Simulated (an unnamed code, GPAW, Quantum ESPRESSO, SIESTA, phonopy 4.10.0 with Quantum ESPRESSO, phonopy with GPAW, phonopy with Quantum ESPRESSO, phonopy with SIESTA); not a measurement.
## NaGeCl3 (Pm-3m): frozen phonons in the unit cell

Wanted: relaxed cell and Γ modes of NaGeCl3 (Pm-3m), from more than one program.

Method: DFT LDA, scalar-relativistic, plane waves, PseudoDojo norm-conserving pseudopotentials (first level), in Quantum ESPRESSO 7.5.

The structure was built from a prototype and need not be the compound's stable phase.

### Step 1. Starting point

The structure is cubic, space group Pm-3m (No. 221). Conventional cell: a = 5.312 Å, b = 5.312 Å, c = 5.312 Å, α = 90.00°, β = 90.00°, γ = 90.00°. Nearest to Na lie 12 Cl at 3.76 Å. Nearest to Ge lie 6 Cl at 2.66 Å. Nearest to Cl lie 2 Ge at 2.66 Å. Farther neighbours and most contacts between anions are not listed.

### Step 2. A first look

A cheap run with smearing and empty bands tells whether the crystal has a gap, which sets the smearing width and the k meshes later on.

This step: DFT LDA, scalar-relativistic, plane waves, PAW; PAW set soft_1 (unnamed code).

input.yaml reads:

```yaml
crystal:
  lattice:
    - [5.3116, 0.0, 0.0]
    - [0.0, 5.3116, 0.0]
    - [0.0, 0.0, 5.3116]
  atoms:
    - { symbol: Na, position: [0.0, 0.0, 0.0] }
    - { symbol: Ge, position: [0.5, 0.5, 0.5] }
    - { symbol: Cl, position: [0.5, 0.5, 0.0] }
    - { symbol: Cl, position: [0.5, 0.0, 0.5] }
    - { symbol: Cl, position: [0.0, 0.5, 0.5] }
kpoints:
  mp_grid: { grid: [4, 4, 4] }
hamiltonian:
  xc: lda
  pseudopotentials: { kind: paw, paw: { folder: soft_1 }, xc_functional: pbe }
scf:
  occupations: { method: gaussian, width: 0.1 }
output:
  forces: true
  stress: true
  eigenvalues: true
```

On the command line:

```sh
> dft run input.yaml --threads 4 --pin off --max-ram 9216MiB --backend cpu --events-out ev --progress --plain --runs-dir out
```

Numbers of over 12 decimals in the logs are rounded to 6 here.

What it wrote:

```text
Engine: dft, aarch64-unknown-linux-gnu
Pseudopotentials: kind: paw
Pseudopotential: Na, paw, valence charge 9, recommended cutoff 420 eV (normal), soft_1/Na.paw
Pseudopotential: Ge, paw, valence charge 14, recommended cutoff 420 eV (normal), soft_1/Ge.paw
Pseudopotential: Cl, paw, valence charge 7, recommended cutoff 420 eV (normal), soft_1/Cl.paw
Functional definition: SPW92
  exchange = slater_x
  correlation = pw_c
Crystal: 5 atoms, lattice volume = 149.857 Å³
Basis set: ecut = 420 eV, 2945 PW (Γ)
Bands: 27, of which v1, the nominal top of the filled ones, is band 22 counted from 1 (21 counted from 0)
Symmetry: 48 space group operations
Space group: Pm-3m (ITA 221), of the structure as read, at distance tolerance 5.3e-5 Å
k-points: 10 of 64
Non-local potential: Na, projectors of the file, l = 0: 3, l = 1: 2, l = 2: 1
Non-local potential: Ge, projectors of the file, l = 0: 2, l = 1: 2, l = 2: 3, l = 3: 1
[...]
--- Forces (eV/Å), atoms counted from 1 ---
  atom   1  Na    -0.00000000     0.00000000     0.00000000
  atom   2  Ge     0.00000000    -0.00000000    -0.00000000
  atom   3  Cl    -0.00000000     0.00000000    -0.00000000
  atom   4  Cl    -0.00000000     0.00000000    -0.00000000
  atom   5  Cl     0.00000000    -0.00000000    -0.00000000
  max |Σ_I F_I| component: 1.04e-29 eV/Å
--- Stress (GPa, compression-positive) ---
       -3.439005      -0.000000       0.000000
        0.000000      -3.439005       0.000000
        0.000000       0.000000      -3.439005
  P = ⅓ Tr σ = -3.4390 GPa (-34.390 kbar)
--- Band table (eV; the first three rows and the last of 10) ---
  k-point 0: bands = [... 18 lower, -0.1576, -0.1098, -0.1098, -0.1098, 4.1314, 8.0523, 8.0523, 8.0523, ... 1 higher]
  k-point 1: bands = [... 18 lower, -0.2275, -0.1234, -0.1234, -0.0408, 4.6994, 6.3048, 7.6432, 7.7024, ... 1 higher]
  k-point 2: bands = [... 18 lower, -0.2946, -0.1183, -0.1183, 0.6785, 4.5309, 5.6929, 6.5268, 7.5826, ... 1 higher]
  k-point 9: bands = [... 18 lower, 0.3932, 0.3932, 0.3932, 2.6501, 3.5784, 3.5784, 3.5784, 5.1415, ... 1 higher]
[key lines of the parts left out:]
SCF converged after 9 iterations
Free energy (F): -8819.428499 eV
Fermi energy:    3.108488 eV
```

Wall time 1.1 s (4 threads of Arm Neoverse V1, shared host); peak memory 0.39 GiB.

Numbers from this step:

```yaml
pressure: -3.439 GPa
gap_on_the_k_mesh: 0.9283 eV
volume_per_atom: 29.97 Å³
```

A gap of 0.93 eV opens on this mesh, so the crystal is taken as an insulator; the start stands at -3.4 GPa.

### Step 3. Relaxing the cell, Quantum ESPRESSO LDA

A level has its own equilibrium cell, which is sought here; levels that aren't relaxed below take the first one's cell. Plane waves with PseudoDojo NC potentials: the basis doesn't move with the atoms and converges with the cutoff.

This step: DFT LDA, scalar-relativistic, plane waves, PseudoDojo norm-conserving pseudopotentials (Quantum ESPRESSO 7.5).

relax.py reads:

```python
import os
import numpy as np
from ase.io import read, write
from ase.calculators.espresso import Espresso, EspressoProfile
from ase.constraints import FixSymmetry
from ase.optimize import BFGS
from ase.filters import FrechetCellFilter

def calculator(label):
    return Espresso(profile=EspressoProfile(command='mpirun -n 4 pw.x -nk 4', pseudo_dir=os.path.abspath('pseudo')), directory=label,
                    pseudopotentials={'Na': 'Na.upf', 'Ge': 'Ge.upf', 'Cl': 'Cl.upf'}, kpts=(4, 4, 4),
                    input_data=dict(ecutwfc=92.0, ecutrho=368.0, occupations='smearing', smearing='gaussian', degauss=0.002, conv_thr=1e-10,
                                    mixing_beta=0.7, electron_maxstep=200, tprnfor=True, tstress=True, disk_io='none'))

atoms = read('POSCAR')
atoms.set_constraint(FixSymmetry(atoms, symprec=1e-3))
atoms.calc = calculator('relax')
opt = BFGS(FrechetCellFilter(atoms), trajectory='relax.traj')
if not opt.run(fmax=0.002, steps=80):
    raise RuntimeError('relaxation not converged')
print('cell', atoms.cell.cellpar().round(4), 'volume per atom', round(atoms.get_volume() / len(atoms), 4))
```

POSCAR reads:

```
Na Ge Cl
 1.0000000000000000
     5.3116000000000003    0.0000000000000000    0.0000000000000000
     0.0000000000000000    5.3116000000000003    0.0000000000000000
     0.0000000000000000    0.0000000000000000    5.3116000000000003
 Na  Ge  Cl 
   1   1   3
Direct
  0.0000000000000000  0.0000000000000000  0.0000000000000000
  0.5000000000000000  0.5000000000000000  0.5000000000000000
  0.5000000000000000  0.5000000000000000  0.0000000000000000
  0.5000000000000000  0.0000000000000000  0.5000000000000000
  0.0000000000000000  0.5000000000000000  0.5000000000000000
```

On the command line:

```sh
> python relax.py
```

What it wrote:

```text
[clock times left out]
Step          Energy          fmax
BFGS:    0    -5013.134181        0.644866
BFGS:    1    -5013.151685        0.622593
BFGS:    2    -5013.364059        0.060899
BFGS:    3    -5013.365714        0.009368
BFGS:    4    -5013.365760        0.000120
cell [ 5.0748  5.0748  5.0748 90.     90.     90.    ] volume per atom 26.1393
```

Step by step:

```csv
step,energy less that of the first step (eV),volume (Å³)
1,0.0000,149.86
2,-0.0175,149.03
3,-0.2299,132.18
4,-0.2315,130.47
5,-0.2316,130.70
```

```csv
"conventional cell, symmetrised",before,after,change
a (Å),5.312,5.075,-4.5 %
b (Å),5.312,5.075,-4.5 %
c (Å),5.312,5.075,-4.5 %
volume (Å³/atom),29.97,26.14,-12.8 %
```

Final coordinates:

```cif
data_structure
_symmetry_space_group_name_H-M 'P 1'
_symmetry_Int_Tables_number 1
_cell_length_a 5.0748
_cell_length_b 5.0748
_cell_length_c 5.0748
_cell_angle_alpha 90.000
_cell_angle_beta 90.000
_cell_angle_gamma 90.000
_cell_volume 130.70
loop_
_atom_site_label
_atom_site_type_symbol
_atom_site_fract_x
_atom_site_fract_y
_atom_site_fract_z
_atom_site_occupancy
Na1 Na 0.00000 0.00000 0.00000 1
Ge2 Ge 0.50000 0.50000 0.50000 1
Cl3 Cl 0.50000 0.50000 0.00000 1
Cl4 Cl 0.50000 0.00000 0.50000 1
Cl5 Cl 0.00000 0.50000 0.50000 1
```

Numbers from this step:

* volume per atom: 26.14 Å³

The cutoff is raised for this step, since the stress converges more slowly than the forces and a low one would shrink the cell.

### Step 4. Displaced cells, Quantum ESPRESSO LDA (own cell)

At the zone centre all cells move alike, so single atoms of the unit cell are moved, by 0.02 Å along the few directions that symmetry leaves unlike.

forces.py reads:

```python
import os
import numpy as np
from ase.io import read, write
from ase.calculators.espresso import Espresso, EspressoProfile
from glob import glob

def calculator(label):
    return Espresso(profile=EspressoProfile(command='mpirun -n 4 pw.x -nk 4', pseudo_dir=os.path.abspath('pseudo')), directory=label,
                    pseudopotentials={'Na': 'Na.upf', 'Ge': 'Ge.upf', 'Cl': 'Cl.upf'}, kpts=(4, 4, 4),
                    input_data=dict(ecutwfc=76.0, ecutrho=304.0, occupations='smearing', smearing='gaussian', degauss=0.002, conv_thr=1e-10,
                                    mixing_beta=0.7, electron_maxstep=200, tprnfor=True, tstress=False, disk_io='none'))

forces = []
for name in sorted(glob('POSCAR-*')):
    atoms = read(name, format='vasp')
    atoms.calc = calculator(name.replace('POSCAR', 'disp'))
    forces.append(atoms.get_forces())
    print(name, 'energy', round(atoms.get_potential_energy(), 6), 'eV  largest force', round(float(abs(forces[-1]).max()), 5), 'eV/A', flush=True)
np.save('forces.npy', np.array(forces))
```

POSCAR reads:

```
Na Ge Cl
 1.0000000000000000
     5.0748249000000012    0.0000000000000000    0.0000000000000000
     0.0000000000000000    5.0748249000000012    0.0000000000000000
     0.0000000000000000    0.0000000000000000    5.0748249000000012
 Na  Ge  Cl 
   1   1   3
Direct
  0.0000000000000000  0.0000000000000000  0.0000000000000000
  0.5000000000000000  0.5000000000000000  0.5000000000000000
  0.5000000000000000  0.5000000000000000  0.0000000000000000
  0.5000000000000000  0.0000000000000000  0.5000000000000000
  0.0000000000000000  0.5000000000000000  0.5000000000000000
```

displace.py reads:

```python
import phonopy
from phonopy.interface.calculator import read_crystal_structure, write_supercells_with_displacements

cell, info = read_crystal_structure('POSCAR', interface_mode='vasp')
ph = phonopy.Phonopy(cell, supercell_matrix=[1, 1, 1], primitive_matrix='P')
ph.generate_displacements(distance=0.02)
write_supercells_with_displacements('vasp', ph.supercell, ph.supercells_with_displacements)
ph.save('phonopy_disp.yaml')
print(len(ph.supercells_with_displacements), 'displaced supercells of', len(ph.supercell), 'atoms')
```

On the command line:

```sh
> python displace.py
> python forces.py
```

What it wrote:

```text
POSCAR-001 energy -5013.360783 eV  largest force 0.0103 eV/A
POSCAR-002 energy -5013.360607 eV  largest force 0.00804 eV/A
POSCAR-003 energy -5013.360895 eV  largest force 0.01979 eV/A
```

The largest force components lie between 0.0080 and 0.020 eV/Å.

### Step 5. Force constants by phonopy, Quantum ESPRESSO LDA (own cell)

Forces over shifts give the constants, symmetry fills in the rest, and the drift of the forces is removed so that the acoustic modes vanish at Γ.

phonons.py reads:

```python
import numpy as np
import phonopy

ph = phonopy.load('phonopy_disp.yaml', produce_fc=False, is_nac=False)
f = np.load('forces.npy')
ph.forces = f - f.mean(axis=1, keepdims=True)
ph.produce_force_constants()
ph.symmetrize_force_constants()
ph.run_qpoints([[0, 0, 0]])
print('THz', np.round(ph.qpoints.frequencies[0], 3))
ph.set_irreps([0, 0, 0], degeneracy_tolerance=0.05)
ph.show_irreps()
```

On the command line:

```sh
> python phonons.py
```

What it wrote:

```text
THz [-4.024 -4.024 -4.024 -2.524 -2.524 -2.524 -1.271 -1.271 -1.271 -0.
  0.     0.     1.559  1.559  1.559]

-------------------------------
  Irreducible representations
-------------------------------
q-point: [0. 0. 0.]
Point group: m-3m
Point group at q-point: m-3m

Original rotation matrices:

     1         2         3         4         5         6
 --------  --------  --------  --------  --------  --------
  1  0  0  -1  0  0   0 -1  0   0  1  0  -1  0  0   1  0  0
  0  1  0   0 -1  0   1  0  0  -1  0  0   0 -1  0   0  1  0
  0  0  1   0  0 -1   0  0  1   0  0 -1   0  0  1   0  0 -1

     7         8         9        10        11        12
 --------  --------  --------  --------  --------  --------
  0  1  0   0 -1  0   1  0  0  -1  0  0   0 -1  0   0  1  0
 -1  0  0   1  0  0   0 -1  0   0  1  0  -1  0  0   1  0  0
  0  0  1   0  0 -1   0  0 -1   0  0  1   0  0 -1   0  0  1

    13        14        15        16        17        18
 --------  --------  --------  --------  --------  --------
 -1  0  0   1  0  0   0  1  0   0 -1  0   0  0  1   0  0 -1
  0  1  0   0 -1  0   1  0  0  -1  0  0   1  0  0  -1  0  0
  0  0 -1   0  0  1   0  0 -1   0  0  1   0  1  0   0 -1  0

    19        20        21        22        23        24
 --------  --------  --------  --------  --------  --------
  0  0  1   0  0 -1   0  0  1   0  0 -1   0  0  1   0  0 -1
  0 -1  0   0  1  0  -1  0  0   1  0  0   0  1  0   0 -1  0
  1  0  0  -1  0  0   0 -1  0   0  1  0  -1  0  0   1  0  0

    25        26        27        28        29        30
 --------  --------  --------  --------  --------  --------
  0  0 -1   0  0  1   0  0 -1   0  0  1   0  0 -1   0  0  1
  1  0  0  -1  0  0   0 -1  0   0  1  0  -1  0  0   1  0  0
  0 -1  0   0  1  0  -1  0  0   1  0  0   0  1  0   0 -1  0

    31        32        33        34        35        36
 --------  --------  --------  --------  --------  --------
  0  0 -1   0  0  1   0  1  0   0 -1  0   1  0  0  -1  0  0
[...]
37        38        39        40        41        42
 --------  --------  --------  --------  --------  --------
[...]
43        44        45        46        47        48
 --------  --------  --------  --------  --------  --------
[...]
Transformation matrix:

 1.000  0.000  0.000
 0.000  1.000  0.000
 0.000  0.000  1.000

Rotation matrices after transformation matrix:

     E         i        C4        S4       C4^2       sgh
 --------  --------  --------  --------  --------  --------
[...]
C4        S4       C4^2       sgh       C2        sgd
 --------  --------  --------  --------  --------  --------
[...]
C4^2       sgh       C2        sgd       C3        S6
 --------  --------  --------  --------  --------  --------
[...]
C2        sgd       C3        S6        C4        S4
 --------  --------  --------  --------  --------  --------
[...]
C3        S6        C2        sgd       C3        S6
 --------  --------  --------  --------  --------  --------
[...]
C4        S4        C3        S6        C4        S4
 --------  --------  --------  --------  --------  --------
[...]
0  1  0   0 -1  0   0  0  1   0  0 -1   0  0  1   0  0 -1
  1  0  0  -1  0  0   1  0  0  -1  0  0   0 -1  0   0  1  0

    C3        S6        C2        sgd       C3        S6
 --------  --------  --------  --------  --------  --------
  0 -1  0   0  1  0  -1  0  0   1  0  0   0 -1  0   0  1  0
  0  0  1   0  0 -1   0  0  1   0  0 -1   0  0 -1   0  0  1
 -1  0  0   1  0  0   0  1  0   0 -1  0   1  0  0  -1  0  0

    C2        sgd       C3        S6        C4        S4
 --------  --------  --------  --------  --------  --------
 -1  0  0   1  0  0   0  1  0   0 -1  0   1  0  0  -1  0  0
  0  0 -1   0  0  1   0  0 -1   0  0  1   0  0 -1   0  0  1
  0 -1  0   0  1  0  -1  0  0   1  0  0   0  1  0   0 -1  0

Character table:

  1 (  -4.024): T1u
    ( 3,   0.0) ( 3, 180.0) ( 1,   0.0) ( 1, 180.0) ( 1, 180.0) ( 1,   0.0)
    ( 1,   0.0) ( 1, 180.0) ( 1, 180.0) ( 1,   0.0) ( 1, 180.0) ( 1,   0.0)
    ( 1, 180.0) ( 1,   0.0) ( 1, 180.0) ( 1,   0.0) ( 0,   0.0) ( 0,   0.0)
    ( 1, 180.0) ( 1,   0.0) ( 0,   0.0) ( 0,   0.0) ( 1,   0.0) ( 1, 180.0)
    ( 0,   0.0) ( 0,   0.0) ( 1, 180.0) ( 1,   0.0) ( 0,   0.0) ( 0,   0.0)
    ( 1,   0.0) ( 1, 180.0) ( 0,   0.0) ( 0,   0.0) ( 1,   0.0) ( 1, 180.0)
    ( 0,   0.0) ( 0,   0.0) ( 1, 180.0) ( 1,   0.0) ( 0,   0.0) ( 0,   0.0)
    ( 1, 180.0) ( 1,   0.0) ( 0,   0.0) ( 0,   0.0) ( 1,   0.0) ( 1, 180.0)

  4 (  -2.524): T1u
    ( 3,   0.0) ( 3, 180.0) ( 1,   0.0) ( 1, 180.0) ( 1, 180.0) ( 1,   0.0)
    ( 1,   0.0) ( 1, 180.0) ( 1, 180.0) ( 1,   0.0) ( 1, 180.0) ( 1,   0.0)
    ( 1, 180.0) ( 1,   0.0) ( 1, 180.0) ( 1,   0.0) ( 0,   0.0) ( 0,   0.0)
    ( 1, 180.0) ( 1,   0.0) ( 0,   0.0) ( 0,   0.0) ( 1,   0.0) ( 1, 180.0)
    ( 0,   0.0) ( 0,   0.0) ( 1, 180.0) ( 1,   0.0) ( 0,   0.0) ( 0,   0.0)
    ( 1,   0.0) ( 1, 180.0) ( 0,   0.0) ( 0,   0.0) ( 1,   0.0) ( 1, 180.0)
    ( 0,   0.0) ( 0,   0.0) ( 1, 180.0) ( 1,   0.0) ( 0,   0.0) ( 0,   0.0)
    ( 1, 180.0) ( 1,   0.0) ( 0,   0.0) ( 0,   0.0) ( 1,   0.0) ( 1, 180.0)

  7 (  -1.271): T2u
[...]
10 (  -0.000): T1u
[...]
13 (   1.559): T1u
    ( 3,   0.0) ( 3, 180.0) ( 1,   0.0) ( 1, 180.0) ( 1, 180.0) ( 1,   0.0)
    ( 1,   0.0) ( 1, 180.0) ( 1, 180.0) ( 1,   0.0) ( 1, 180.0) ( 1,   0.0)
    ( 1, 180.0) ( 1,   0.0) ( 1, 180.0) ( 1,   0.0) ( 0,   0.0) ( 0,   0.0)
    ( 1, 180.0) ( 1,   0.0) ( 0,   0.0) ( 0,   0.0) ( 1,   0.0) ( 1, 180.0)
    ( 0,   0.0) ( 0,   0.0) ( 1, 180.0) ( 1,   0.0) ( 0,   0.0) ( 0,   0.0)
    ( 1,   0.0) ( 1, 180.0) ( 0,   0.0) ( 0,   0.0) ( 1,   0.0) ( 1, 180.0)
    ( 0,   0.0) ( 0,   0.0) ( 1, 180.0) ( 1,   0.0) ( 0,   0.0) ( 0,   0.0)
    ( 1, 180.0) ( 1,   0.0) ( 0,   0.0) ( 0,   0.0) ( 1,   0.0) ( 1, 180.0)
```

Worked out from the results:

```yaml
highest_optical_zone_centre_mode_no_lo_to_term: 52.01 cm⁻¹
lowest_optical_zone_centre_mode: -134.2 cm⁻¹
```

No LO-TO term; unit eigenvectors of the mass-weighted matrix. Modes at Γ, with each element's share of the kinetic energy (negative means imaginary):

```csv
mode,frequency (cm⁻¹),symmetry,Na %,Ge %,Cl %
1,-134.2,T1u,12,0,88
2,-134.2,T1u,12,0,88
3,-134.2,T1u,12,0,88
4,-84.2,T1u,63,2,35
5,-84.2,T1u,63,2,35
6,-84.2,T1u,63,2,35
7,-42.4,T2u,0,0,100
8,-42.4,T2u,0,0,100
9,-42.4,T2u,0,0,100
10,0.0,T1u,11,36,53
11,0.0,T1u,11,36,53
12,0.0,T1u,11,36,53
13,52.0,T1u,14,62,24
14,52.0,T1u,14,62,24
15,52.0,T1u,14,62,24
```

Displacements in mode 2 (-134.2 cm⁻¹), the largest set to 1:
```
Na1  0.00  0.62  0.30
Ge2  0.00 -0.04 -0.02
Cl3  0.00 -0.65  0.50
Cl4  0.00  1.00 -0.32
Cl5  0.00 -0.65 -0.32
```

Displacements in mode 14 (52.0 cm⁻¹), the largest set to 1:
```
Na1 -0.79 -0.83  0.63
Ge2  0.94  1.00 -0.75
Cl3 -0.55 -0.58  0.26
Cl4 -0.55 -0.34  0.44
Cl5 -0.32 -0.58  0.44
```

The lowest optical mode at Γ is imaginary, 134i cm⁻¹.

### Step 6. The level's own cell, GPAW LDA

A level has its own equilibrium cell, which is sought here; levels that aren't relaxed below take the first one's cell. Plane waves don't move with the atoms and converge with the cutoff; the PAW setups add fixed atomic parts.

This step: DFT LDA, scalar-relativistic, plane waves, GPAW PAW setups (GPAW 26.7.0).

relax.py reads:

```python
import os
import numpy as np
from ase.io import read, write
from gpaw import GPAW, PW, FermiDirac
from ase.constraints import FixSymmetry
from ase.optimize import BFGS
from ase.filters import FrechetCellFilter

def calculator(label):
    return GPAW(mode=PW(850), xc='LDA', kpts={'size': (6, 6, 6), 'gamma': True}, occupations=FermiDirac(0.01),
                convergence={'forces': 1e-4, 'density': 1e-7}, maxiter=200, txt=label + '.txt')

atoms = read('POSCAR')
atoms.set_constraint(FixSymmetry(atoms, symprec=1e-3))
atoms.calc = calculator('relax')
opt = BFGS(FrechetCellFilter(atoms), trajectory='relax.traj')
if not opt.run(fmax=0.002, steps=80):
    raise RuntimeError('relaxation not converged')
print('cell', atoms.cell.cellpar().round(4), 'volume per atom', round(atoms.get_volume() / len(atoms), 4))
```

POSCAR is that of step 4.

On the command line:

```sh
> mpirun -n 4 gpaw python relax.py
```

What it wrote:

```text
[clock times left out]
Step          Energy          fmax
BFGS:    0      -18.740095        0.069586
BFGS:    1      -18.740289        0.066430
BFGS:    2      -18.742133        0.000646
cell [ 5.0526  5.0526  5.0526 90.     90.     90.    ] volume per atom 25.7977
cell [ 5.0526  5.0526  5.0526 90.     90.     90.    ] volume per atom 25.7977
cell [ 5.0526  5.0526  5.0526 90.     90.     90.    ] volume per atom 25.7977
cell [ 5.0526  5.0526  5.0526 90.     90.     90.    ] volume per atom 25.7977
```

Relaxation path:

```csv
step,energy less that of the first step (eV),volume (Å³)
1,0.0000,130.70
2,-0.0002,130.62
3,-0.0020,128.99
```

```csv
"conventional cell, symmetrised",before,after,change
a (Å),5.075,5.053,-0.4 %
b (Å),5.075,5.053,-0.4 %
c (Å),5.075,5.053,-0.4 %
volume (Å³/atom),26.14,25.80,-1.3 %
```

The relaxed structure:

```
Na Ge Cl
1.0
     5.05262    0.00000    0.00000
     0.00000    5.05262    0.00000
     0.00000    0.00000    5.05262
Na Ge Cl
1 1 3
Direct
  0.00000 0.00000 0.00000
  0.50000 0.50000 0.50000
  0.50000 0.50000 0.00000
  0.50000 0.00000 0.50000
  0.00000 0.50000 0.50000
```

Numbers from this step:

| Quantity | Value |
| --- | --- |
| volume per atom | 25.80 Å³ |

Its volume is 1.3 % below that of the first level. The cutoff is raised for this step, since the stress converges more slowly than the forces and a low one would shrink the cell.

(Part 1 of 3 ends here.)

[Host names and launcher messages were left out of these logs when they were recorded.]

[Logs are printed without paths, hosts, clocks, repeated set-up lines and the standing remarks that a program may print on its own settings, such as how far it seeks lower states.]

[Hosts, paths, dates, database ids (printed as entryN), source tags and the programs' standing remarks are cut or masked in the printed files.]
